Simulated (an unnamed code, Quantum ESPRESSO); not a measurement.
# Screening and band shifts of 1T-CaF2, 2 layers, AA' stacking, part 4 of 6

Aim: how 1T-CaF2, 2 layers, AA' stacking screens a field along its normal, and what the field does to its bands.

Quantum ESPRESSO 7.5; plane-wave DFT, LDA, GBRV ultrasoft pseudopotentials; geometry and cross-check by the unnamed code with PAW datasets.

So far. Step 6 (Ground state: field 0.1 V/Å): The dipole goes from -0.0306 to -0.0050 e Å, 0.2555 e Å per V/Å. Step 7 (Potential by pp.x): The slope in the vacuum is 0.100 eV/Å for an applied 0.10 V/Å, as it should be.

### Step 8. SCF with pw.x: field 0.2 V/Å

The input, f2.in:

```
&control
  prefix = 'f2'
  outdir = './out'
  pseudo_dir = './pseudo'
  calculation = 'scf'
  tprnfor = .true.
  tefield = .true.
  dipfield = .true.
/
&system
  ibrav = 0
  nat = 6
  ntyp = 2
  ecutwfc = 40
  ecutrho = 200
  occupations = 'smearing'
  smearing = 'fd'
  degauss = 0.004
  edir = 3
  emaxpos = 0.97
  eopreg = 0.04
  eamp = 0.00388938
/
&electrons
  conv_thr = 1e-09
  mixing_beta = 0.4
  electron_maxstep = 120
  mixing_mode = 'plain'
  startingpot = 'file'
/
ATOMIC_SPECIES
  F   18.9984  f_lda_v1.4.uspp.F.UPF
  Ca  40.0780  ca_lda_v1.uspp.F.UPF
CELL_PARAMETERS angstrom
  3.64120795174797 0.00000000000000 -0.00000000000000
  -1.82060397587398 3.15337858667564 -0.00000000000000
  -0.00000000000000 -0.00000000000000 23.97589045900000
ATOMIC_POSITIONS crystal
  F   0.666666666667 0.333333333333 0.384939142650
  Ca  -0.000000000000 -0.000000000000 0.424205067376
  F   0.333333333333 0.666666666667 0.462650780869
  F   0.666666666667 0.333333333333 0.537966941911
  Ca  0.333333333333 0.666666666667 0.575624563741
  F   0.000000000000 0.000000000000 0.614613503453
K_POINTS automatic
  12 12 1 0 0 0
```

On the command line:

```console
cp -r out/f0.save out/f2.save
OMP_NUM_THREADS=1 mpirun -n 4 pw.x -nk 4 -in f2.in > f2.out
```

Output:

```text
[banner, memory and clock lines left out]
Program PWSCF v.7.5 starts
[...]
number of electrons       =        48.00
     number of Kohn-Sham states=           29
     kinetic-energy cutoff     =      40.0000  Ry
     charge density cutoff     =     200.0000  Ry
[...]
number of k points=    74  Fermi-Dirac smearing, width (Ry)=  0.0040
[...]
Dense  grid:    88751 G-vectors     FFT dimensions: (  32,  32, 216)
[...]
The initial density is read from file :
[...]
negative rho (up, down):  3.082E-04 0.000E+00
[...]
Starting wfcs are   36 randomized atomic wfcs
[...]
negative rho (up, down):  3.077E-04 0.000E+00
[...]
estimated scf accuracy    <       0.00131730 Ry
[...]
negative rho (up, down):  3.077E-04 0.000E+00
[...]
estimated scf accuracy    <       0.00005615 Ry
[...]
negative rho (up, down):  3.078E-04 0.000E+00
[...]
estimated scf accuracy    <       0.00000312 Ry
[...]
negative rho (up, down):  3.079E-04 0.000E+00
[...]
estimated scf accuracy    <       0.00000046 Ry
[...]
negative rho (up, down):  3.079E-04 0.000E+00
[...]
estimated scf accuracy    <       0.00000003 Ry
[...]
negative rho (up, down):  3.079E-04 0.000E+00
[...]
estimated scf accuracy    <          6.2E-09 Ry
[...]
negative rho (up, down):  3.079E-04 0.000E+00
[...]
estimated scf accuracy    <          2.8E-09 Ry
[...]
negative rho (up, down):  3.079E-04 0.000E+00
[...]
Computed dipole along edir(3) :
        Dipole                0.0389 Ry au,          0.0988 Debye
        Dipole field          0.0003 Ry au,
        E field amplitude [Ha a.u.]:  3.8894E-03
        Potential amp.        0.3155 Ry
        Total length         43.4956 bohr
[...]
the Fermi energy is    -1.1926 ev
!    total energy              =    -345.09754440 Ry
     estimated scf accuracy    <          5.6E-10 Ry
     smearing contrib. (-TS)   =       0.00000000 Ry
     internal energy E=F+TS    =    -345.09754440 Ry
[...]
one-electron contribution =   -2850.55705721 Ry
     hartree contribution      =    1434.40615172 Ry
     xc contribution           =     -60.35237659 Ry
     ewald contribution        =    1131.40602986 Ry
     electric field correction =      -0.00029218 Ry
     convergence has been achieved in   8 iterations
     negative rho (up, down):  3.079E-04 0.000E+00
[...]
Total force =     0.030143     Total SCF correction =     0.000043
[...]
```

Read from the output:

* free energy: -4695.2913 eV
* Fermi energy: -1.193 eV
* dipole along the normal: 0.02057 e·Å
* valence top, on the run's zero: -5.126 eV
* conduction bottom, on the run's zero: 1.066 eV
* gap by band count: 6.192 eV

The dipole goes from -0.0306 to 0.0206 e Å, 0.2557 e Å per V/Å.

### Step 9. Electrostatic potential

The input, f2.pot.in:

```
&inputpp
  prefix = 'f2'
  outdir = './out'
  filplot = 'f2.pot.dat'
  plot_num = 11
/
```

On the command line:

```console
OMP_NUM_THREADS=1 mpirun -n 4 pp.x -in f2.pot.in > f2.pot.out
```

Read from the output:

```
slope of the potential above                                          : 0.2000 eV/Å
upper vacuum line continued to the top atoms, over the valence top    : 9.082 eV
slope of the potential below                                          : 0.2000 eV/Å
lower vacuum line continued to the bottom atoms, over the valence top : 8.305 eV
```

The slope in the vacuum is 0.200 eV/Å for an applied 0.20 V/Å, as it should be.

### Step 10. Bands along a path: field 0.2 V/Å

The input, f2.bands.in:

```
&control
  prefix = 'f2.bands'
  outdir = './out'
  pseudo_dir = './pseudo'
  calculation = 'bands'
  tefield = .true.
  dipfield = .true.
/
&system
  ibrav = 0
  nat = 6
  ntyp = 2
  ecutwfc = 40
  ecutrho = 200
  occupations = 'smearing'
  smearing = 'fd'
  degauss = 0.004
  edir = 3
  emaxpos = 0.97
  eopreg = 0.04
  eamp = 0.00388938
  nbnd = 30
/
&electrons
  conv_thr = 1e-07
  mixing_beta = 0.4
  electron_maxstep = 120
  mixing_mode = 'local-TF'
/
ATOMIC_SPECIES
  F   18.9984  f_lda_v1.4.uspp.F.UPF
  Ca  40.0780  ca_lda_v1.uspp.F.UPF
CELL_PARAMETERS angstrom
  3.64120795174797 0.00000000000000 -0.00000000000000
  -1.82060397587398 3.15337858667564 -0.00000000000000
  -0.00000000000000 -0.00000000000000 23.97589045900000
ATOMIC_POSITIONS crystal
  F   0.666666666667 0.333333333333 0.384939142650
  Ca  -0.000000000000 -0.000000000000 0.424205067376
  F   0.333333333333 0.666666666667 0.462650780869
  F   0.666666666667 0.333333333333 0.537966941911
  Ca  0.333333333333 0.666666666667 0.575624563741
  F   0.000000000000 0.000000000000 0.614613503453
K_POINTS crystal_b
4
  0.0000000000 0.0000000000 0.0000000000 14
  0.5000000000 0.0000000000 0.0000000000 14
  0.3333333333 0.3333333333 0.0000000000 14
  0.0000000000 0.0000000000 0.0000000000 1
```

On the command line:

```console
cp -r out/f2.save out/f2.bands.save
cp out/f2.xml out/f2.bands.xml
OMP_NUM_THREADS=1 mpirun -n 4 pw.x -nk 4 -in f2.bands.in > f2.bands.out
```

Output:

```text
[banner, memory and clock lines left out]
Program PWSCF v.7.5 starts
[citation notice left out]

[...]
bravais-lattice index     =            0
     lattice parameter (alat)  =       6.8809  a.u.
     unit-cell volume          =    1857.7743 (a.u.)^3
     number of atoms/cell      =            6
     number of atomic types    =            2
     number of electrons       =        48.00
     number of Kohn-Sham states=           30
     kinetic-energy cutoff     =      40.0000  Ry
     charge density cutoff     =     200.0000  Ry
     Exchange-correlation= SLA  PZ   NOGX NOGC
                           (   1   1   0   0   0   0   0)

[...]
PseudoPot. # 1 for F  read from file:
     ./pseudo/f_lda_v1.4.uspp.F.UPF
     Pseudo is Ultrasoft, Zval =  7.0
     Generated by new atomic code, or converted to UPF format
     Using radial grid of  799 points,  4 beta functions with:
                l(1) =   0
                l(2) =   0
                l(3) =   1
                l(4) =   1
     Q(r) pseudized with  8 coefficients,  rinner =    0.950   0.950   0.950

     PseudoPot. # 2 for Ca read from file:
     ./pseudo/ca_lda_v1.uspp.F.UPF
     Pseudo is Ultrasoft + core correction, Zval = 10.0
     Generated by new atomic code, or converted to UPF format
     Using radial grid of  845 points,  6 beta functions with:
                l(1) =   0
                l(2) =   0
                l(3) =   1
                l(4) =   1
                l(5) =   2
                l(6) =   2
     Q(r) pseudized with  8 coefficients,  rinner =    1.500   1.500   1.500
                                                       1.500   1.500

     atomic species   valence    mass     pseudopotential
     F                 7.00    18.99840     F ( 1.00)
     Ca               10.00    40.07800     Ca( 1.00)

     No symmetry found

[...]
number of k points=    43  Fermi-Dirac smearing, width (Ry)=  0.0040
[...]
Dense  grid:    88751 G-vectors     FFT dimensions: (  32,  32, 216)

     Smooth grid:    63309 G-vectors     FFT dimensions: (  27,  27, 192)

     The potential is recalculated from file :
     ./out/f2.bands.save/charge-density

     negative rho (up, down):  3.079E-04 0.000E+00

     Adding external electric field

     Computed dipole along edir(3) :
        Dipole                0.0389 Ry au,          0.0988 Debye
        Dipole field          0.0003 Ry au,

        E field amplitude [Ha a.u.]:  3.8894E-03
        Potential amp.        0.3155 Ry
        Total length         43.4956 bohr

     Starting wfcs are   36 randomized atomic wfcs

     Band Structure Calculation
     Davidson diagonalization with overlap

     ethr =  2.08E-10,  avg # of iterations = 44.3

     End of band structure calculation

          k = 0.0000 0.0000 0.0000 (  7783 PWs)   bands (ev):

   -41.4519 -40.5411 -25.0483 -24.8574 -24.2189 -23.8936 -22.5893 -22.5893
   -22.2808 -21.6961 -21.6961 -21.3597  -7.3973  -7.3973  -7.3746  -6.6388
    -6.6388  -6.6076  -6.1636  -6.1636  -6.0348  -5.3155  -5.3155  -5.2882
     1.0660   1.9659   2.3175   3.2066   3.2558   3.2558

          k = 0.0357 0.0206 0.0000 (  7834 PWs)   bands (ev):

   -41.4514 -40.5406 -25.0493 -24.8628 -24.2233 -23.8977 -22.5904 -22.5789
   -22.2857 -21.6972 -21.6856 -21.3645  -7.4093  -7.3923  -7.3616  -6.6410
    -6.6342  -6.5994  -6.1748  -6.1665  -6.0327  -5.3257  -5.3190  -5.2800
     1.0912   1.9864   2.3372   3.2172   3.2422   3.2654

[...]
```

Read from the output:

| Item | Value |
| --- | --- |
| valence top, on the run's zero | -5.122 eV |
| gap by band count | 6.188 eV |

Band numbers count within the set of bands kept for display. Electronic bands along the path, in eV, zero at the highest filled level of the SCF mesh; v1 is the highest filled band, c1 the lowest empty one:

```
  point     v4     v3     v2     v1    c1
      Γ  -0.91  -0.19  -0.19  -0.16  6.19
halfway  -0.92  -0.34  -0.29  -0.03  7.13
      M  -0.82  -0.57  -0.20  -0.05  7.62
halfway  -0.78  -0.48  -0.21  -0.08  7.72
      K  -0.92  -0.28  -0.25  -0.15  7.76
halfway  -0.89  -0.37  -0.31   0.00  7.33
      Γ  -0.91  -0.19  -0.19  -0.16  6.19
```

Upper empty bands that drop with the field can be states of the vacuum, held by the sawtooth; they depend on the cell's width.

Along this path the valence top lies between K and Γ and the conduction bottom at Γ.

### Step 11. Ground state: field 0.4 V/Å

f3.in, as its differences from the input of step 8:

```diff
@@ -1,3 +1,3 @@
 &control
-  prefix = 'f2'
+  prefix = 'f3'
   outdir = './out'
@@ -21,3 +21,3 @@
   eopreg = 0.04
-  eamp = 0.00388938
+  eamp = 0.00777876
 /
```

On the command line:

```console
cp -r out/f0.save out/f3.save
OMP_NUM_THREADS=1 mpirun -n 4 pw.x -nk 4 -in f3.in > f3.out
```

Output:

```text
[banner, memory and clock lines left out]
Program PWSCF v.7.5 starts
[...]
number of electrons       =        48.00
     number of Kohn-Sham states=           29
     kinetic-energy cutoff     =      40.0000  Ry
     charge density cutoff     =     200.0000  Ry
[...]
number of k points=    74  Fermi-Dirac smearing, width (Ry)=  0.0040
[...]
Dense  grid:    88751 G-vectors     FFT dimensions: (  32,  32, 216)
[...]
The initial density is read from file :
[...]
negative rho (up, down):  3.082E-04 0.000E+00
[...]
Starting wfcs are   36 randomized atomic wfcs
[...]
negative rho (up, down):  3.067E-04 0.000E+00
[...]
estimated scf accuracy    <       0.00531383 Ry
[...]
negative rho (up, down):  3.066E-04 0.000E+00
[...]
estimated scf accuracy    <       0.00021852 Ry
[...]
negative rho (up, down):  3.067E-04 0.000E+00
[...]
estimated scf accuracy    <       0.00001396 Ry
[...]
negative rho (up, down):  3.069E-04 0.000E+00
[...]
estimated scf accuracy    <       0.00000206 Ry
[...]
negative rho (up, down):  3.069E-04 0.000E+00
[...]
estimated scf accuracy    <       0.00000018 Ry
[...]
negative rho (up, down):  3.070E-04 0.000E+00
[...]
estimated scf accuracy    <       0.00000003 Ry
[...]
negative rho (up, down):  3.070E-04 0.000E+00
[...]
estimated scf accuracy    <       0.00000002 Ry
[...]
negative rho (up, down):  3.070E-04 0.000E+00
[...]
estimated scf accuracy    <          5.0E-09 Ry
[...]
negative rho (up, down):  3.070E-04 0.000E+00
[...]
Computed dipole along edir(3) :
        Dipole                0.1356 Ry au,          0.3447 Debye
        Dipole field          0.0009 Ry au,
        E field amplitude [Ha a.u.]:  7.7788E-03
        Potential amp.        0.5969 Ry
        Total length         43.4956 bohr
[...]
the Fermi energy is    -1.1583 ev
!    total energy              =    -345.09822376 Ry
     estimated scf accuracy    <          5.5E-11 Ry
     smearing contrib. (-TS)   =      -0.00000000 Ry
     internal energy E=F+TS    =    -345.09822376 Ry
[...]
one-electron contribution =   -2850.54651070 Ry
     hartree contribution      =    1434.39589060 Ry
     xc contribution           =     -60.35164801 Ry
     ewald contribution        =    1131.40602986 Ry
     electric field correction =      -0.00198551 Ry
     convergence has been achieved in   9 iterations
     negative rho (up, down):  3.070E-04 0.000E+00
[...]
Total force =     0.036516     Total SCF correction =     0.000035
[...]
```

This step gave:

| Quantity | Value |
| --- | --- |
| free energy | -4695.3005 eV |
| Fermi energy | -1.158 eV |
| dipole along the normal | 0.07176 e·Å |
| valence top, on the run's zero | -4.893 eV |
| conduction bottom, on the run's zero | 0.5619 eV |
| gap by band count | 5.455 eV |

The dipole goes from -0.0306 to 0.0718 e Å, 0.2558 e Å per V/Å.

### Step 12. Electrostatic potential

The input, f3.pot.in:

```
&inputpp
  prefix = 'f3'
  outdir = './out'
  filplot = 'f3.pot.dat'
  plot_num = 11
/
```

On the command line:

```console
OMP_NUM_THREADS=1 mpirun -n 4 pp.x -in f3.pot.in > f3.pot.out
```

Read from the output:

| Quantity | Value |
| --- | --- |
| slope of the potential above | 0.4000 eV/Å |
| upper vacuum line continued to the top atoms, over the valence top | 9.036 eV |
| slope of the potential below | 0.4000 eV/Å |
| lower vacuum line continued to the bottom atoms, over the valence top | 7.965 eV |

The slope in the vacuum is 0.400 eV/Å for an applied 0.40 V/Å, as it should be.

Each curve counts from the valence top of its own run.

The runs together. The potential energy by z:

```
z (Å)  potential at 0 V/Å (eV)  potential at 0.1 V/Å (eV)  potential at 0.2 V/Å (eV)  potential at 0.4 V/Å (eV)
    0                     8.75                       8.17                       7.58                       6.39
    1                     8.63                       7.65                       6.66                       4.67
    2                     8.63                       7.75                       6.86                       5.07
    3                     8.63                       7.85                       7.06                       5.47
    4                     8.63                       7.95                       7.26                       5.87
    5                     8.63                       8.05                       7.46                       6.27
    6                     8.63                       8.15                       7.66                       6.67
    7                     8.63                       8.24                       7.85                       7.07
    8                     8.45                       8.16                       7.87                       7.27
    9                     1.47                       1.26                       1.03                      0.575
   10                    -6.87                      -7.05                      -7.23                      -7.60
   11                    -2.10                      -2.23                      -2.38                      -2.68
   12                     7.68                       7.59                       7.50                       7.31
   13                    -2.02                      -2.05                      -2.09                      -2.18
   14                    -6.10                      -6.09                      -6.10                      -6.11
   15                     2.52                       2.57                       2.61                       2.68
   16                     8.95                       9.07                       9.18                       9.39
   17                     9.11                       9.32                       9.53                       9.94
   18                     9.11                       9.43                       9.73                       10.3
   19                     9.11                       9.53                       9.94                       10.7
   20                     9.11                       9.63                       10.1                       11.1
   21                     9.11                       9.73                       10.3                       11.5
   22                     9.11                       9.83                       10.5                       11.9
   23                     9.11                       9.93                       10.7                       12.3
```

[end of part 4 of 6]

[Logs are printed without paths, hosts, clocks, repeated set-up lines and the standing remarks that a program may print on its own settings, such as how far it seeks lower states.]

[Hosts, paths, dates, database ids (printed as entryN), source tags and the programs' standing remarks are cut or masked in the printed files.]

[Maps of the electrostatic potential energy from the unnamed code leave out the sawtooth potential of an applied field or a dipole correction, so their vacuum need not be flat; planar profiles and work functions include it.]
